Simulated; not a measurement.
# Alpha-Al2Se3 ferroelectric layer monolayer in a perpendicular field, part 2 of 4

Wanted: the out-of-plane response of the alpha-Al2Se3 ferroelectric layer monolayer. A positive field points along +c.

Plane-wave DFT, PBE-D3(BJ), built-in PAW (the session's first sound run).

So far. Step 2 (Relaxing the slab): The lattice constant a goes from 3.790 to 3.742 Å.

## (3) Atoms held, field 0

A sawtooth potential applies the field, turning back in the middle of the vacuum. With the dipole correction the typed value is the field outside the slab. The induced dipole is small, so the SCF threshold is tight.

The cell differs from the one that the last finished run ended in (c 44.212 → 24.255 Å).

File input.yaml:

```yaml
crystal:
  lattice:
    - [3.7423918209, 0.0, 0.0]
    - [-1.8711959105, 3.2410063878, 0.0]
    - [0.0, 0.0, 24.254781654]
  atoms:
    - { symbol: Se, position: [0.0, 0.0, 0.3710608542] }
    - { symbol: Al, position: [0.3333333333, 0.6666666667, 0.4181419174] }
    - { symbol: Se, position: [0.3333333333, 0.6666666667, 0.5134513434] }
    - { symbol: Al, position: [0.6666666667, 0.3333333333, 0.5781877019] }
    - { symbol: Se, position: [0.0, 0.0, 0.6289391458] }
kpoints:
  mp_grid: { grid: [12, 12, 1] }
  band_path:
    path: [[0, 0, 0], [0.5, 0, 0], [0.33333333, 0.33333333, 0], [0, 0, 0]]
    npoints: 16
hamiltonian:
  xc: pbe
  dispersion: d3bj
scf:
  occupations: { method: fermi_dirac, width: 0.02585 }
  convergence: { dr2_threshold: 1.0e-10 }
efield:
  axis: 3
  dipole_correction: true
  ramp_position: 0.97
  ramp_width: 0.06
  amplitude: 0
output:
  dos: { projected: true, e_range: [-6, 5] }
  bader: true
  write_potential: true
  write_density: true
  volumetric_format: npy
  elf: true
```

The run is started by

```
dft run input.yaml --threads 4 --pin off --max-ram 6144MiB --backend cpu --events-out ev --progress --plain --runs-dir out
```

Numbers of over 12 decimals in the logs are rounded to 6 here.

Log:

```text
[...]
Crystal: 5 atoms, lattice volume = 294.189 Å³
Basis set: ecut = 420 eV, 5793 PW (Γ)
Bands: 33, of which v1, the nominal top of the filled ones, is band 27 counted from 1 (26 counted from 0)
Symmetry: 6 space group operations
[...]
k-points: 19 of 144 (time reversal used)
[...]
SCF iter   1: F=—  HF=-17487.693743 eV  |F-HF|=—  |Δ(HF+E_count)|=         —  Δρ=2.05e-3  dr2=2.43e-1  ethr=1.77e-3  p=-0.050 e·Å  D=-3.08e-2 V/Å  ΔV_dip=0.75 eV  dr2_dipole=1.06e-1  V_vac-E_F(+/−)=5.11/4.36 eV  ⟨swp⟩=10.0  Hψ=3272  notcnv=0  defer=1
efield: sawtooth ramp at fractional position 0.9700 (set: `efield.ramp_position`, or a place that a band, a saddle search or an elastic batch's reference lends), width 0.0600; the density the first Hamiltonian is built on has a dipole p = -0.050 e·Å; the dipole correction subtracts the counter field D = -3.08e-2 V/Å, which shifts the + side's vacuum level by +0.75 eV against the − side's; the planar-averaged density in the ramp window peaks in size at 9.6e-6 e/Å³
[...]
SCF iter   2: F=—  HF=-17487.713551 eV  |F-HF|=—  |Δ(HF+E_count)|=   1.98e-2  Δρ=3.54e-3  dr2=4.33e-1  ethr=4.50e-4  p=-0.186 e·Å  D=-1.15e-1 V/Å  ΔV_dip=2.78 eV  dr2_dipole=1.65e-1  V_vac-E_F(+/−)=6.08/3.30 eV  ⟨swp⟩=3.3  Hψ=984  notcnv=0  defer=30
[...]
SCF iter  11: F=-17487.657411 eV  HF=-17487.657411 eV  |F-HF|=8.73e-11  |Δ(HF+E_count)|=  5.09e-11  Δρ=1.32e-7  dr2=5.24e-11  ethr=1.00e-12  p=-0.120 e·Å  D=-7.39e-2 V/Å  ΔV_dip=1.79 eV  dr2_dipole=1.08e-14  V_vac-E_F(+/−)=5.59/3.80 eV  ⟨swp⟩=13.5  Hψ=2289  notcnv=0
SCF 1 converged in 11 iterations: F = -17487.657411 eV  dr2 = 5.24e-11
[...]
NSCF: frozen V_eff on 49 k-points
efield: sawtooth ramp at fractional position 0.9700 (kept from the solve that this one continues, or follows in the run), width 0.0600; the density the first Hamiltonian is built on has a dipole p = -0.120 e·Å; the dipole correction subtracts the counter field D = -7.39e-2 V/Å, which shifts the + side's vacuum level by +1.79 eV against the − side's; the planar-averaged density in the ramp window peaks in size at 7.5e-6 e/Å³
WARN: The output density's exchange-correlation potential varies sharply where the density is thin. Do not read a vacuum level from v_tot or v_xc, or from such a field of the output density. On a cell that repeats whose density bears no net charge and no dipole along the vacuum's axis use v_es (v_loc + v_h of the components); under efield.dipole_correction with no amplitude use v_es + v_field, which holds any externa [...]
SCF converged after 11 iterations
Free energy (F): -17487.657411 eV
[...]
Internal energy: -17487.657411 eV  (E = F + TS)
E sigma→0 (E₀):  -17487.657411 eV
Fermi energy:    0.100582 eV
Dipole field:    D = -0.073913 V/Å  (p = -0.120168 e·Å, saw-weighted, corrected)
Work function:   Φ+ = 5.5947 eV   Φ− = 3.8019 eV
Levels:          The Fermi level and band energies are counted from a zero that moves with the ramp; work functions are not
[...]
--- Band table (eV; the first three rows and the last of 19) ---
  k-point 0: bands = [... 23 lower, -1.2091, -1.2091, -0.7750, -0.7750, 1.1123, 2.3998, 3.2942, 3.5264, ... 2 higher]
  k-point 1: bands = [... 23 lower, -1.5862, -1.4064, -1.1165, -0.7287, 1.5295, 2.7581, 3.2503, 3.7394, ... 2 higher]
  k-point 2: bands = [... 23 lower, -1.9680, -1.7783, -1.5555, -0.7517, 1.9883, 2.7363, 3.2183, 3.9656, ... 2 higher]
  k-point 18: bands = [... 23 lower, -3.5664, -3.3989, -2.7314, -1.1604, 1.3884, 2.4803, 4.0129, 4.0466, ... 2 higher]
--- Bader charges: 5 sites ---
  site symbol  charge [e]  shift [e]
     0     Se     -1.4332     0.0005
     1     Al      2.0981     0.0004
     2     Se     -1.4553     0.0006
     3     Al      2.1114     0.0011
     4     Se     -1.3210     0.0005
  estimated error of the sums over rays = 4.8e-4 e
```

Run time: 16 s. Hardware: 4 threads of Intel Xeon Platinum 8488C (Sapphire Rapids), shared host; peak memory 0.78 GiB; 63 s of CPU time.

Numbers from this step:

```yaml
gap_on_the_k_mesh: 1.633 eV
dipole_along_the_normal: -0.1202 e·Å
gap_along_the_path: 1.629 eV
smallest_direct_gap_along_the_path: 1.887 eV
step_between_the_vacuum_levels: 1.793 eV
ionisation_energy_upper_face: 6.420 eV
electron_affinity_upper_face: 4.791 eV
ionisation_energy_lower_face: 4.627 eV
gap_the_smaller_of_path_and_mesh: 1.629 eV
```

Running mean over a fixed 2.6 Å (it still follows the layers) of the planar mean; the ramp of the sawtooth is left out. Electron's electrostatic potential energy less the Fermi level against z:

```
z (Å)  electron's electrostatic potential energy less the Fermi level (eV)
    3                                                                 3.80
    4                                                                 3.80
    5                                                                 3.80
    6                                                                 3.77
    7                                                                 3.10
    8                                                              -0.0970
    9                                                                -4.08
   10                                                                -4.62
   11                                                                -2.44
   12                                                                -1.74
   13                                                                -3.16
   14                                                                -4.07
   15                                                                -2.90
   16                                                                0.750
   17                                                                 4.28
   18                                                                 5.52
   19                                                                 5.59
   20                                                                 5.59
   21                                                                 5.59
```

The density of states has structure finer than the step of the table below, so its rows give means over 0.25 eV, whole bins alone (the curve runs from -6 to 2.79 eV). Peaks (eV: height): -5.060: 13.4, -4.430: 6.15, -3.660: 8.56, -1.730: 9.79, -1.370: 13.2, 1.390: 5.59, 2.350: 6.48.

The density of states by energy, zero at the Fermi level of the run, which the smearing sets inside the gap; means over each step:

```
energy (eV)  density of states (states/eV a cell)
      -5.75                                 0.985
      -5.50                                  1.12
      -5.25                                  1.58
      -5.00                                  5.61
      -4.75                                  2.38
      -4.50                                  4.22
      -4.25                                  3.35
      -4.00                                  2.73
      -3.75                                  3.56
      -3.50                                  3.36
      -3.25                                  3.94
      -3.00                                  3.06
      -2.75                                  2.73
      -2.50                                  2.21
      -2.25                                  2.14
      -2.00                                  2.46
      -1.75                                  4.78
      -1.50                                  3.12
      -1.25                                  4.72
      -1.00                                  1.47
      -0.75                                 0.342
      -0.50                                     0
      -0.25                                     0
       0.00                                     0
       0.25                                     0
       0.50                                     0
       0.75                                0.0815
       1.00                                 0.832
       1.25                                  1.65
       1.50                                  2.90
       1.75                                  2.43
       2.00                                  3.13
       2.25                                  3.42
       2.50                                  2.69
```

Projected DOS per atom over height of the atomic layer and energy from the Fermi level. Layers: Se Al Se Al Se from below.

Ten even steps from '0' (0.00 states/eV) to '9' (2.40 states/eV), each cell a mean:
```
13110
25111
24010
14010
01000
00000
00000
00000
00000
00203
00609
00309
00304
00313
30412
60312
61111
61212
61211
42621
10000
00100
```
Columns: height of the atomic layer (Å) from 9 to 15.3 (not evenly spaced); rows upwards: energy from the Fermi level (eV) from -5.96 to 2.77.

The electronic bands at the labelled points (eV, zero at the Fermi level of the run, which the smearing sets inside the gap):

```csv
point,band 24,band 25,band 26,band 27,band 28,band 29,band 30,band 31
Γ,-1.31,-1.31,-0.88,-0.88,1.01,2.30,3.19,3.43
halfway,-2.67,-2.25,-1.70,-0.98,1.57,2.31,2.88,3.89
M,-3.32,-2.82,-1.71,-1.29,0.80,1.33,1.85,3.65
halfway,-3.50,-3.32,-2.27,-1.36,1.37,2.10,2.88,3.79
K,-3.67,-3.50,-2.83,-1.26,1.29,2.38,3.91,3.95
halfway,-3.51,-2.10,-1.75,-1.47,2.28,2.63,3.34,3.39
Γ,-1.31,-1.31,-0.88,-0.88,1.01,2.30,3.19,3.43
```

ELF in the ca plane at fractional y = 0.667, with atoms of Al and Se within 0.2 Å of it. It is the smooth field of the valence electrons, not physical close to the nuclei.

Ten even steps from '0' (0.00) to '9' (0.87), each cell a mean:
```
00000000000000013577777742112333335899887631
00000000000000013678877641000111236999988642
00000000000000013567788752113455435898877531
00000000000000001245678753457888743466654310
00000000000000000012466423788889852122221000
00000000000000000001232002998646862000000000
00000000000000000000120112998414862000000000
00000000000000000001243102898657862000000000
00000000000000000123567633788899852233322100
00000000000000001356778753356788633577665320
```
Columns run along c (16.0 Å, from fractional 0.06 to 0.72 of the cell), rows up along a (3.7 Å). Atoms in or near the plane, at fractional coordinates: Al at (0.42, 0.33), Se at (0.51, 0.33).

Electrostatic potential energy in the ca plane at fractional y = 0.667, with atoms of Al and Se within 0.2 Å of it. With pseudopotentials it is smooth inside the atoms' cores, unlike the true potential.

Values in eV, 6 rows by 16 columns, each cell a mean:
```
  5   5   5   4   4   4   3  -4  -1   2   3   2  -3  -4   1   5
  5   5   5   4   4   4   3  -2  -2   1   2   1  -3  -2   1   5
  5   5   5   4   4   4   3  -1 -12  -7  -8 -10   0   2   4   5
  5   5   5   4   4   4   3  -3 -13 -13 -13 -13  -1   3   4   5
  5   5   5   4   4   4   3  -2 -15 -12 -14 -14   0   3   4   5
  5   5   5   4   4   4   3  -1  -7  -3  -3  -5   0   1   3   5
```
Columns run along c (16.0 Å, from fractional 0.06 to 0.72 of the cell; values clipped at the 3rd and 97th percentile), rows up along a (3.7 Å). Atoms in or near the plane, at fractional coordinates: Al at (0.42, 0.33), Se at (0.51, 0.33).

Valence density in the ca plane at fractional y = 0.667, with atoms of Al and Se within 0.2 Å of it. It is the smooth field of the valence electrons, not physical close to the nuclei.

Ten steps, logarithmic in the rise over the least value, from '0' (0 e/Å³) to '9' (33 e/Å³), each cell a mean:
```
00000000000000000001111100000000001111110000
00000000000000000001111100000000001112110000
00000000000000000001111100000000000111110000
00000000000000000000111100001111100011100000
00000000000000000000011000112343210000000000
00000000000000000000000000123686310000000000
00000000000000000000000000124897310000000000
00000000000000000000000000123676310000000000
00000000000000000000011100111232110000000000
00000000000000000000111100000111100011100000
```
Columns run along c (16.0 Å, from fractional 0.06 to 0.72 of the cell), rows up along a (3.7 Å). Atoms in or near the plane, at fractional coordinates: Al at (0.42, 0.33), Se at (0.51, 0.33).

The gap is 1.63 eV, with the valence edge 6.42 eV and the conduction edge 4.79 eV under the upper vacuum level.

## (4) Single point, field 0.1 V/Å

Changes to input.yaml since step 3:

```diff
@@ -27,6 +27,4 @@
   ramp_width: 0.06
-  amplitude: 0
+  amplitude: 0.1
 output:
-  dos: { projected: true, e_range: [-6, 5] }
-  bader: true
   write_potential: true
@@ -34,2 +32 @@
   volumetric_format: npy
-  elf: true
```

Log:

```text
[...]
Crystal: 5 atoms, lattice volume = 294.189 Å³
Basis set: ecut = 420 eV, 5793 PW (Γ)
Bands: 33, of which v1, the nominal top of the filled ones, is band 27 counted from 1 (26 counted from 0)
Symmetry: 6 space group operations
[...]
k-points: 19 of 144 (time reversal used)
[...]
k-point 0: bands = [... 23 lower, -1.2013, -1.2013, -0.7528, -0.7528, 1.0826, 2.4005, 3.1814, 3.4186, ... 2 higher]
  k-point 1: bands = [... 23 lower, -1.5695, -1.3958, -1.0974, -0.7094, 1.4978, 2.7514, 3.1665, 3.5659, ... 2 higher]
  k-point 2: bands = [... 23 lower, -1.9547, -1.7659, -1.5334, -0.7344, 1.9567, 2.7237, 3.1931, 3.7374, ... 2 higher]
  k-point 18: bands = [... 23 lower, -3.5521, -3.4185, -2.7157, -1.1378, 1.3810, 2.4625, 4.0130, 4.0362, ... 2 higher]
[key lines of the parts left out:]
SCF converged after 14 iterations
Free energy (F): -17487.648076 eV
Fermi energy:    0.102175 eV
Dipole field:    D = -0.040925 V/Å  (p = -0.066536 e·Å, saw-weighted, corrected)
```

Wall time 7.5 s (4 threads); peak memory 0.7 GiB.

The dipole is -0.0665 e·Å, 0.0536 e·Å from its value without field, and the gap 1.594 eV.

## (5) Atoms held, field -0.1 V/Å

Changes to input.yaml since step 4:

```diff
@@ -27,3 +27,3 @@
   ramp_width: 0.06
-  amplitude: 0.1
+  amplitude: -0.1
 output:
```

Log:

```text
[...]
Crystal: 5 atoms, lattice volume = 294.189 Å³
Basis set: ecut = 420 eV, 5793 PW (Γ)
Bands: 33, of which v1, the nominal top of the filled ones, is band 27 counted from 1 (26 counted from 0)
Symmetry: 6 space group operations
[...]
k-points: 19 of 144 (time reversal used)
[...]
k-point 0: bands = [... 23 lower, -1.2180, -1.2180, -0.7981, -0.7981, 1.1403, 2.3947, 3.3053, 3.6892, ... 2 higher]
  k-point 1: bands = [... 23 lower, -1.6040, -1.4183, -1.1365, -0.7488, 1.5588, 2.7573, 3.2991, 3.7844, ... 2 higher]
  k-point 2: bands = [... 23 lower, -1.9819, -1.7919, -1.5786, -0.7698, 2.0176, 2.7433, 3.2339, 4.1346, ... 2 higher]
  k-point 18: bands = [... 23 lower, -3.5815, -3.3796, -2.7481, -1.1839, 1.3947, 2.4971, 4.0117, 4.0556, ... 2 higher]
[key lines of the parts left out:]
SCF converged after 13 iterations
Free energy (F): -17487.672107 eV
Fermi energy:    0.097844 eV
Dipole field:    D = -0.106870 V/Å  (p = -0.173749 e·Å, saw-weighted, corrected)
```

The job ended after 7.1 s (4 threads; peak memory 0.69 GiB; 27 s of CPU time).

The dipole is -0.174 e·Å, -0.0536 e·Å from its value without field, and the gap 1.662 eV.

## (6) Atoms held, field 0.5 V/Å

Changes to input.yaml since step 5:

```diff
@@ -27,3 +27,3 @@
   ramp_width: 0.06
-  amplitude: -0.1
+  amplitude: 0.5
 output:
```

Log:

```text
[...]
Crystal: 5 atoms, lattice volume = 294.189 Å³
Basis set: ecut = 420 eV, 5793 PW (Γ)
Bands: 33, of which v1, the nominal top of the filled ones, is band 27 counted from 1 (26 counted from 0)
Symmetry: 6 space group operations
[...]
k-points: 19 of 144 (time reversal used)
[...]
k-point 0: bands = [... 23 lower, -1.1821, -1.1821, -0.6734, -0.6734, 0.9369, 1.9095, 2.4382, 3.2110, ... 2 higher]
  k-point 1: bands = [... 23 lower, -1.5140, -1.3658, -1.0290, -0.6411, 1.3261, 2.0414, 2.7616, 3.1551, ... 2 higher]
  k-point 2: bands = [... 23 lower, -1.9091, -1.7282, -1.4545, -0.6743, 1.7713, 2.3079, 2.7471, 3.1982, ... 2 higher]
  k-point 18: bands = [... 23 lower, -3.5047, -3.4982, -2.6620, -1.0569, 1.3407, 2.3808, 3.9798, 4.0006, ... 2 higher]
[key lines of the parts left out:]
SCF converged after 14 iterations
Free energy (F): -17487.664473 eV
Fermi energy:    0.097356 eV
Dipole field:    D = 0.091516 V/Å  (p = 0.148786 e·Å, saw-weighted, corrected)
```

Elapsed: 8 s, on 4 threads; peak memory 0.7 GiB; 31 s of CPU time.

The dipole is 0.149 e·Å, 0.269 e·Å from its value without field, and the gap 1.451 eV.

## (7) Single point, field -0.3 V/Å

Changes to input.yaml since step 6:

```diff
@@ -27,4 +27,6 @@
   ramp_width: 0.06
-  amplitude: 0.5
+  amplitude: -0.3
 output:
+  dos: { projected: true, e_range: [-6, 5] }
+  bader: true
   write_potential: true
@@ -32 +34,2 @@
   volumetric_format: npy
+  elf: true
```

Log:

```text
[...]
Crystal: 5 atoms, lattice volume = 294.189 Å³
Basis set: ecut = 420 eV, 5793 PW (Γ)
Bands: 33, of which v1, the nominal top of the filled ones, is band 27 counted from 1 (26 counted from 0)
Symmetry: 6 space group operations
[...]
k-points: 19 of 144 (time reversal used)
[...]
k-point 18: bands = [... 23 lower, -3.6144, -3.3416, -2.7838, -1.2335, 1.4041, 2.5275, 4.0061, 4.0699, ... 2 higher]
--- Bader charges: 5 sites ---
  site symbol  charge [e]  shift [e]
     0     Se     -1.4213     0.0005
     1     Al      2.1001     0.0004
     2     Se     -1.4568     0.0006
     3     Al      2.1135     0.0011
     4     Se     -1.3355     0.0004
  estimated error of the sums over rays = 4.5e-4 e
[key lines of the parts left out:]
SCF converged after 14 iterations
Free energy (F): -17487.717563 eV
Fermi energy:    0.088793 eV
Dipole field:    D = -0.172713 V/Å  (p = -0.280795 e·Å, saw-weighted, corrected)
```

Wall time 17 s (4 threads); peak memory 0.76 GiB; 66 s of CPU time.

The dipole is -0.281 e·Å, -0.161 e·Å from its value without field, and the gap 1.725 eV.

## (8) Response, atoms held

This step: plane-wave DFT, PBE-D3(BJ), built-in PAW; response to a field along the normal, atoms held.

The dipoles give the slope, and the difference of two potentials shows where the field is screened.

This step gave:

```
equivalent conductor thickness p/(ε₀AE) : 7.997 Å
distance between the outer atoms        : 6.255 Å
```

Table of dipole of the cell by applied field:

```csv
applied field (V/Å),dipole of the cell (e·Å)
-0.300,-0.281
-0.100,-0.174
0.000,-0.120
0.100,-0.0665
0.500,0.149
```

Local field over the applied field, running mean. From the potentials at -0.1 and 0.1 V/Å; running mean over 2.5 Å. Table of local field over applied field by z:

```
z (Å)  local field over applied field
    5                           0.996
    6                           0.964
    7                           0.796
    8                           0.457
    9                           0.166
   10                           0.128
   11                           0.128
   12                          0.0629
   13                          0.0698
   14                          0.0800
   15                           0.123
   16                           0.373
   17                           0.724
   18                           0.944
   19                           0.993
   20                           0.999
```

Electrons, planar mean, per unit field. Table of induced electron density by z:

```csv
z (Å),induced electron density (e/Å³ per V/Å)
4.5,5.6e-6
5.0,1.8e-5
5.5,5.6e-5
6.0,1.7e-4
6.5,4.7e-4
7.0,0.00118
7.5,0.00257
8.0,0.00355
8.5,0.00183
9.0,7.9e-4
9.5,3.0e-5
10.0,-0.00190
10.5,-5.5e-4
11.0,0.00150
11.5,9.0e-4
12.0,3.2e-4
12.5,2.6e-4
13.0,-0.00140
13.5,-9.3e-4
14.0,0.00143
14.5,6.4e-4
15.0,-6.7e-4
15.5,-0.00108
16.0,-0.00301
16.5,-0.00328
17.0,-0.00178
17.5,-7.3e-4
18.0,-2.7e-4
18.5,-9.1e-5
19.0,-2.8e-5
19.5,-8.6e-6
20.0,-2.5e-6
```

The smaller of the gaps on the path and on the k-mesh, counted as 0 under 0.03 eV. The gap by applied field:

```csv
applied field (V/Å),gap (eV)
-0.300,1.72
-0.100,1.66
0.000,1.63
0.100,1.59
0.500,1.45
```

By hand: between -0.1 and 0.1 V/Å the dipole changes by 0.1072 e·Å, a slope of 0.5361 e·Å²/V. A perfect conductor of thickness t has p = ε₀AEt, so t = 180.95 × 0.5361 / 12.129 = 8.00 Å (e/ε₀ = 180.95 V·Å, A in Å²).

The induced dipole is that of a conductor 8.00 Å thick.

(Continued in part 3 of 4.)

[Logs are printed without paths, hosts, clocks, repeated set-up lines and the standing remarks that a program may print on its own settings, such as how far it seeks lower states.]

[Hosts, paths, dates, database ids (printed as entryN), source tags and the programs' standing remarks are cut or masked in the printed files.]

[Maps of the electrostatic potential energy from the program leave out the sawtooth potential of an applied field or a dipole correction, so their vacuum need not be flat; planar profiles and work functions include it.]

[The density of states shown here was stored with 400 of the rows of the run's finer table, so its peaks can read low, often by over a quarter, or be missed, and its means over a window can be off by a tenth or more.]
